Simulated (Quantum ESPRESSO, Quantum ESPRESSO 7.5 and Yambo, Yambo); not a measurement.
# Quasiparticle gap of BiSCl (2H monolayer (Janus)) in Yambo

How does a plane-wave GW calculation on BiSCl (2H monolayer (Janus)) run from the first input to the gap?

Program: Quantum ESPRESSO 7.5 and Yambo 5.3.0. Level of theory: PBE and many-body steps on it, plane waves. Results are calculated unless marked as measured.

### Step 1. Starting point

The cell holds 3 atoms: 1 Bi, 1 S and 1 Cl. Cell: a = 3.927 Å, b = 3.927 Å, c = 15.000 Å, α = 90.0°, β = 90.0°, γ = 120.0°. Vacuum lies along c.

Structure file:

```cif
data_structure
_symmetry_space_group_name_H-M 'P 1'
_symmetry_Int_Tables_number 1
_cell_length_a 3.9266
_cell_length_b 3.9266
_cell_length_c 15.0000
_cell_angle_alpha 90.000
_cell_angle_beta 90.000
_cell_angle_gamma 120.000
_cell_volume 200.28
loop_
_atom_site_label
_atom_site_type_symbol
_atom_site_fract_x
_atom_site_fract_y
_atom_site_fract_z
_atom_site_occupancy
Bi1 Bi 0.33333 0.66667 0.50828 1
S2 S 0.66667 0.33333 0.61173 1
Cl3 Cl 0.66667 0.33333 0.37998 1
```

The structure was relaxed with PBE. The runs that relaxed it are not among those shown. Spin-orbit coupling is left out unless a step names it.

### Step 2. Ground state

This step: Quantum ESPRESSO 7.5; DFT, PBE, plane waves, norm-conserving pseudopotentials.

The ground-state density comes first.

pw.in reads:

```
&control
  calculation = 'scf'
  prefix = 'x'
  outdir = 'o'
  pseudo_dir = 'pseudo'
/
&system
  ibrav = 0
  nat = 3
  ntyp = 3
  ecutwfc = 76.0
  nbnd = 23
  force_symmorphic = .true.
/
&electrons
  conv_thr = 1e-10
  electron_maxstep = 80
  mixing_beta = 0.5
/
ATOMIC_SPECIES
  Bi 208.98 Bi.upf
  S 32.06 S.upf
  Cl 35.45 Cl.upf
CELL_PARAMETERS angstrom
  3.9265584558 0.0000000000 0.0000000000
  -1.9632792279 3.4004993721 0.0000000000
  0.0000000000 0.0000000000 15.0000000000
ATOMIC_POSITIONS crystal
  Bi 0.3333333333 0.6666666667 0.5082827954
  S 0.6666666667 0.3333333333 0.6117326686
  Cl 0.6666666667 0.3333333333 0.3799845359
K_POINTS automatic
  9 9 1 0 0 0
```

Command:

```bash
OMP_NUM_THREADS=1 mpirun -n 4 pw.x -nk 4 -in pw.in > pw.out
```

Output:

```text
Program PWSCF v.7.5 starts

     This program is part of the open-source Quantum ESPRESSO suite
     for quantum simulation of materials; please cite
         "P. Giannozzi et al., J. Phys.:Condens. Matter 21 395502 (2009);
         "P. Giannozzi et al., J. Phys.:Condens. Matter 29 465901 (2017);
         "P. Giannozzi et al., J. Chem. Phys. 152 154105 (2020);
     in publications or presentations arising from this work. More details at
     Message from routine setup:
     using ibrav=0 with symmetry is DISCOURAGED, use correct ibrav instead

     G-vector sticks info

     bravais-lattice index     =            0
     lattice parameter (alat)  =       7.4201  a.u.
     unit-cell volume          =    1351.5827 (a.u.)^3
     number of atoms/cell      =            3
     number of atomic types    =            3
     number of electrons       =        36.00
     number of Kohn-Sham states=           23
     kinetic-energy cutoff     =      76.0000  Ry
     charge density cutoff     =     304.0000  Ry
     scf convergence threshold =      1.0E-10
     mixing beta               =       0.5000
     number of iterations used =            8  plain     mixing
     Exchange-correlation= PBE
                           (   1   4   3   4   0   0   0)

     celldm(1)=   7.420120  celldm(2)=   0.000000  celldm(3)=   0.000000
     celldm(4)=   0.000000  celldm(5)=   0.000000  celldm(6)=   0.000000

     crystal axes: (cart. coord. in units of alat)
               a(1) = (   1.000000   0.000000   0.000000 )
               a(2) = (  -0.500000   0.866025   0.000000 )
               a(3) = (   0.000000   0.000000   3.820139 )

     reciprocal axes: (cart. coord. in units 2 pi/alat)
               b(1) = (  1.000000  0.577350 -0.000000 )
               b(2) = (  0.000000  1.154701  0.000000 )
               b(3) = (  0.000000 -0.000000  0.261771 )
     Pseudo is Norm-conserving + core correction, Zval = 23.0
     Generated using ONCVPSP code by D. R. Hamann
     Using radial grid of 1484 points,  7 beta functions with:
     Pseudo is Norm-conserving + core correction, Zval =  6.0
     Generated using ONCVPSP code by D. R. Hamann
     Using radial grid of 1146 points,  6 beta functions with:
     Pseudo is Norm-conserving + core correction, Zval =  7.0
     Generated using ONCVPSP code by D. R. Hamann
     Using radial grid of 1028 points,  6 beta functions with:
     Bi               23.00   208.98000     Bi( 1.00)
     S                 6.00    32.06000     S ( 1.00)
     Cl                7.00    35.45000     Cl( 1.00)

      6 Sym. Ops. (no inversion) found

   Cartesian axes

     site n.     atom                  positions (alat units)
         1        Bi     tau(   1) = (  -0.0000000   0.5773503   1.9417110  )
         2        S      tau(   2) = (   0.5000000   0.2886751   2.3369040  )
         3        Cl     tau(   3) = (   0.5000000   0.2886751   1.4515938  )

     number of k points=    12
                       cart. coord. in units 2pi/alat
        k(    1) = (   0.0000000   0.0000000   0.0000000), wk =   0.0246914
        k(    2) = (   0.0000000   0.1283001   0.0000000), wk =   0.1481481
        k(    3) = (   0.0000000   0.2566001   0.0000000), wk =   0.1481481
        k(    4) = (   0.0000000   0.3849002   0.0000000), wk =   0.1481481
        k(    5) = (   0.0000000   0.5132002   0.0000000), wk =   0.1481481
        k(    6) = (   0.1111111   0.1924501   0.0000000), wk =   0.1481481
        k(    7) = (   0.1111111   0.3207501   0.0000000), wk =   0.2962963
        k(    8) = (   0.1111111   0.4490502   0.0000000), wk =   0.2962963
        k(    9) = (   0.1111111   0.5773503   0.0000000), wk =   0.1481481
        k(   10) = (   0.2222222   0.3849002   0.0000000), wk =   0.1481481
        k(   11) = (   0.2222222   0.5132002   0.0000000), wk =   0.2962963
        k(   12) = (   0.3333333   0.5773503   0.0000000), wk =   0.0493827

     Dense  grid:   121123 G-vectors     FFT dimensions: (  45,  45, 160)

     Initial potential from superposition of free atoms

     starting charge      35.9991, renormalised to      36.0000
     Starting wfcs are   21 randomized atomic wfcs +    2 random wfcs

     per-process dynamical memory:    91.7 Mb

     Self-consistent Calculation

     iteration #  1     ecut=    76.00 Ry     beta= 0.50

     Threshold (ethr) on eigenvalues was too large:
     Diagonalizing with lowered threshold

     total energy              =    -519.41699514 Ry
     estimated scf accuracy    <       0.29967805 Ry

     iteration #  2     ecut=    76.00 Ry     beta= 0.50

     total energy              =    -519.44981468 Ry
     estimated scf accuracy    <       0.34482846 Ry

     iteration #  3     ecut=    76.00 Ry     beta= 0.50

     total energy              =    -519.50538138 Ry
     estimated scf accuracy    <       0.17772248 Ry

     iteration #  4     ecut=    76.00 Ry     beta= 0.50

     total energy              =    -519.52675182 Ry
     estimated scf accuracy    <       0.00391663 Ry

     iteration #  5     ecut=    76.00 Ry     beta= 0.50

     total energy              =    -519.52741163 Ry
     estimated scf accuracy    <       0.00027900 Ry

     iteration #  6     ecut=    76.00 Ry     beta= 0.50

     total energy              =    -519.52744469 Ry
     estimated scf accuracy    <       0.00002340 Ry

     iteration #  7     ecut=    76.00 Ry     beta= 0.50

     total energy              =    -519.52744679 Ry
     estimated scf accuracy    <       0.00000131 Ry

     iteration #  8     ecut=    76.00 Ry     beta= 0.50

     total energy              =    -519.52744719 Ry
     estimated scf accuracy    <       0.00000011 Ry

     iteration #  9     ecut=    76.00 Ry     beta= 0.50

     total energy              =    -519.52744722 Ry
     estimated scf accuracy    <       0.00000002 Ry

     iteration # 10     ecut=    76.00 Ry     beta= 0.50

     total energy              =    -519.52744722 Ry
     estimated scf accuracy    <          2.0E-09 Ry

     iteration # 11     ecut=    76.00 Ry     beta= 0.50

     total energy              =    -519.52744723 Ry
     estimated scf accuracy    <          2.6E-10 Ry

     iteration # 12     ecut=    76.00 Ry     beta= 0.50

     End of self-consistent calculation

          k = 0.0000 0.0000 0.0000 ( 15145 PWs)   bands (ev):

  -154.7293 -92.8187 -92.8187 -92.7909 -24.1086 -24.1086 -24.0602 -24.0385
   -24.0385 -15.8133 -14.3085  -9.9330  -3.4246  -3.0226  -3.0226  -2.3027
    -2.3027  -2.1955   0.8827   1.7263   1.7263   4.7212   5.3292

          k = 0.0000 0.1283 0.0000 ( 15136 PWs)   bands (ev):

  -154.7293 -92.8187 -92.8187 -92.7909 -24.1099 -24.1033 -24.0571 -24.0422
   -24.0392 -15.7414 -14.2250 -10.0066  -3.7829  -3.2626  -3.1456  -2.6285
    -2.3847  -1.8961   1.2041   1.4828   1.8762   4.8842   5.4503

          k = 0.0000 0.2566 0.0000 ( 15128 PWs)   bands (ev):

  -154.7293 -92.8188 -92.8187 -92.7909 -24.1138 -24.0897 -24.0523 -24.0476
   -24.0409 -15.5550 -13.9750 -10.2618  -4.5305  -3.7860  -3.4508  -2.7564
    -2.5412  -1.8823   0.8447   2.1055   2.1487   5.1834   5.7819

          k = 0.0000 0.3849 0.0000 ( 15116 PWs)   bands (ev):

     [... further k-points ...]

     highest occupied, lowest unoccupied level (ev):    -1.7655    0.5364

!    total energy              =    -519.52744723 Ry
     estimated scf accuracy    <          8.1E-12 Ry

     The total energy is the sum of the following terms:
     one-electron contribution =   -1165.56040957 Ry
     hartree contribution      =     569.59665241 Ry
     xc contribution           =     -86.72788172 Ry
     ewald contribution        =     163.16419165 Ry

     convergence has been achieved in  12 iterations

     XML data file, charge density, pseudopotentials, collected wavefunctions

=------------------------------------------------------------------------------=
   JOB DONE.
=------------------------------------------------------------------------------=
```

It took 23 s on 4 MPI ranks of Arm Neoverse V2, shared host; peak memory 0.67 GiB.

This step gave:

* total energy: -7068.5310 eV
* gap: 2.302 eV
* k of the valence top: 0.1111, 0.1111, 0
* k of the conduction bottom: 0, 0.4444, 0
* least direct gap: 2.727 eV

The gap is indirect, with the least direct gap 0.43 eV higher.

### Step 3. Bands along the symmetry lines

Levels along a band path, at the cheap level, show where the edges lie and whether the meshes to come will hold them.

pw.in reads:

```
&control
  calculation = 'bands'
  prefix = 'x'
  outdir = 'o'
  pseudo_dir = 'pseudo'
/
&system
  ibrav = 0
  nat = 3
  ntyp = 3
  ecutwfc = 76.0
  nbnd = 24
  force_symmorphic = .true.
/
&electrons
  conv_thr = 1e-9
  electron_maxstep = 80
  diago_full_acc = .true.
  diago_thr_init = 5e-6
/
ATOMIC_SPECIES
  Bi 208.98 Bi.upf
  S 32.06 S.upf
  Cl 35.45 Cl.upf
CELL_PARAMETERS angstrom
  3.9265584558 0.0000000000 0.0000000000
  -1.9632792279 3.4004993721 0.0000000000
  0.0000000000 0.0000000000 15.0000000000
ATOMIC_POSITIONS crystal
  Bi 0.3333333333 0.6666666667 0.5082827954
  S 0.6666666667 0.3333333333 0.6117326686
  Cl 0.6666666667 0.3333333333 0.3799845359
K_POINTS crystal
  25
  0.00000000 0.00000000 0.00000000 1
  0.06250000 0.00000000 0.00000000 1
  0.12500000 0.00000000 0.00000000 1
  0.18750000 0.00000000 0.00000000 1
  0.25000000 0.00000000 0.00000000 1
  0.31250000 0.00000000 0.00000000 1
  0.37500000 0.00000000 0.00000000 1
  0.43750000 0.00000000 0.00000000 1
  0.50000000 0.00000000 0.00000000 1
  0.47916667 0.04166667 0.00000000 1
  0.45833333 0.08333333 0.00000000 1
  0.43750000 0.12500000 0.00000000 1
  0.41666666 0.16666666 0.00000000 1
  0.39583333 0.20833333 0.00000000 1
  0.37500000 0.25000000 0.00000000 1
  0.35416666 0.29166666 0.00000000 1
  0.33333333 0.33333333 0.00000000 1
  0.29166666 0.29166666 0.00000000 1
  0.25000000 0.25000000 0.00000000 1
  0.20833333 0.20833333 0.00000000 1
  0.16666666 0.16666666 0.00000000 1
  0.12500000 0.12500000 0.00000000 1
  0.08333333 0.08333333 0.00000000 1
  0.04166667 0.04166667 0.00000000 1
  0.00000000 0.00000000 0.00000000 1
```

Output:

```text
[banner, memory and clock lines left out]
Program PWSCF v.7.5 starts

     Atomic positions and unit cell read from directory:
     o/x.save/

     Message from routine setup:
     using ibrav=0 with symmetry is DISCOURAGED, use correct ibrav instead

     G-vector sticks info

     bravais-lattice index     =            0
     lattice parameter (alat)  =       7.4201  a.u.
     unit-cell volume          =    1351.5827 (a.u.)^3
     number of atoms/cell      =            3
     number of atomic types    =            3
     number of electrons       =        36.00
     number of Kohn-Sham states=           24
     kinetic-energy cutoff     =      76.0000  Ry
     charge density cutoff     =     304.0000  Ry
     Exchange-correlation= PBE
                           (   1   4   3   4   0   0   0)

     celldm(1)=   7.420120  celldm(2)=   0.000000  celldm(3)=   0.000000
     celldm(4)=   0.000000  celldm(5)=   0.000000  celldm(6)=   0.000000

     crystal axes: (cart. coord. in units of alat)
               a(1) = (   1.000000   0.000000   0.000000 )
               a(2) = (  -0.500000   0.866025   0.000000 )
               a(3) = (   0.000000   0.000000   3.820139 )

     reciprocal axes: (cart. coord. in units 2 pi/alat)
               b(1) = (  1.000000  0.577350 -0.000000 )
               b(2) = (  0.000000  1.154701  0.000000 )
               b(3) = (  0.000000 -0.000000  0.261771 )
     Pseudo is Norm-conserving + core correction, Zval = 23.0
     Generated using ONCVPSP code by D. R. Hamann
     Using radial grid of 1484 points,  7 beta functions with:
     Pseudo is Norm-conserving + core correction, Zval =  6.0
     Generated using ONCVPSP code by D. R. Hamann
     Using radial grid of 1146 points,  6 beta functions with:
     Pseudo is Norm-conserving + core correction, Zval =  7.0
     Generated using ONCVPSP code by D. R. Hamann
     Using radial grid of 1028 points,  6 beta functions with:
     Bi               23.00   208.98000     Bi( 1.00)
     S                 6.00    32.06000     S ( 1.00)
     Cl                7.00    35.45000     Cl( 1.00)

      6 Sym. Ops. (no inversion) found

   Cartesian axes

     site n.     atom                  positions (alat units)
         1        Bi     tau(   1) = (  -0.0000000   0.5773503   1.9417110  )
         2        S      tau(   2) = (   0.5000000   0.2886751   2.3369040  )
         3        Cl     tau(   3) = (   0.5000000   0.2886751   1.4515938  )

     number of k points=    25
                       cart. coord. in units 2pi/alat
        k(    1) = (   0.0000000   0.0000000   0.0000000), wk =   0.0800000
        k(    2) = (   0.0625000   0.0360844   0.0000000), wk =   0.0800000
        k(    3) = (   0.1250000   0.0721688   0.0000000), wk =   0.0800000
[...]
[... 13 further rows ...]
        k(   24) = (   0.0416667   0.0721688   0.0000000), wk =   0.0800000
        k(   25) = (   0.0000000   0.0000000   0.0000000), wk =   0.0800000

     Dense  grid:   121123 G-vectors     FFT dimensions: (  45,  45, 160)

     The potential is recalculated from file :
     o/x.save/charge-density

     Starting wfcs are   21 randomized atomic wfcs +    3 random wfcs

     Band Structure Calculation

     End of band structure calculation

          k = 0.0000 0.0000 0.0000 ( 15145 PWs)   bands (ev):

  -154.7293 -92.8187 -92.8187 -92.7909 -24.1086 -24.1086 -24.0602 -24.0386
   -24.0386 -15.8133 -14.3084  -9.9330  -3.4246  -3.0226  -3.0226  -2.3027
    -2.3027  -2.1955   0.8827   1.7263   1.7263   4.7212   5.3292   6.1076

          k = 0.0625 0.0361 0.0000 ( 15147 PWs)   bands (ev):

[...]
k = 0.1250 0.0722 0.0000 ( 15152 PWs)   bands (ev):

[...]
k = 0.0417 0.0722 0.0000 ( 15139 PWs)   bands (ev):

[...]
k = 0.0000 0.0000 0.0000 ( 15145 PWs)   bands (ev):

[...]
-24.0386 -15.8133 -14.3084  -9.9330  -3.4246  -3.0226  -3.0226  -2.3027
    -2.3027  -2.1955   0.8827   1.7263   1.7263   4.7212   5.3292   6.1073

     XML data file, pseudopotentials, collected wavefunctions
```

Wall time 14 s (4 MPI ranks); peak memory 0.49 GiB.

Numbers from this step:

```yaml
gap: 2.286 eV
k_of_the_valence_top: 0.125, 0.125, 0
k_of_the_conduction_bottom: 0.5, 0, 0
least_direct_gap: 2.717 eV
```

The gap is 2.286 eV, −0.016 eV from the run before at this level.

Electronic bands along the path, in eV, zero at the top of the highest filled band:

| point | band 15 | band 16 | band 17 | band 18 | band 19 | band 20 | band 21 | band 22 |
| --- | --- | --- | --- | --- | --- | --- | --- | --- |
| Γ | -1.26 | -0.54 | -0.54 | -0.43 | 2.65 | 3.49 | 3.49 | 6.48 |
| halfway | -1.77 | -0.98 | -0.82 | -0.18 | 2.54 | 3.97 | 3.98 | 7.04 |
| M | -2.23 | -1.00 | -0.96 | -0.53 | 2.29 | 3.97 | 4.12 | 7.93 |
| halfway | -2.75 | -1.43 | -0.68 | -0.42 | 2.56 | 3.99 | 4.52 | 8.06 |
| K | -2.93 | -1.80 | -0.58 | -0.36 | 2.44 | 4.55 | 4.77 | 8.39 |
| halfway | -2.32 | -1.07 | -0.86 | -0.06 | 2.89 | 3.58 | 4.21 | 7.37 |
| Γ | -1.26 | -0.54 | -0.54 | -0.43 | 2.65 | 3.49 | 3.49 | 6.48 |

(Continued in part 2 of 3.)

[Paths, hosts, dates, memory and timing lines, banners, echoed tables and standing remarks are left out of the program output.]

[Logs are printed without paths, hosts, clocks, repeated set-up lines and the standing remarks that a program may print on its own settings, such as how far it seeks lower states.]

[Runs of the session that timed out or met a known fault of the program may be left out.]

[Hosts, paths, dates, database ids (printed as entryN), source tags and the programs' standing remarks are cut or masked in the printed files.]
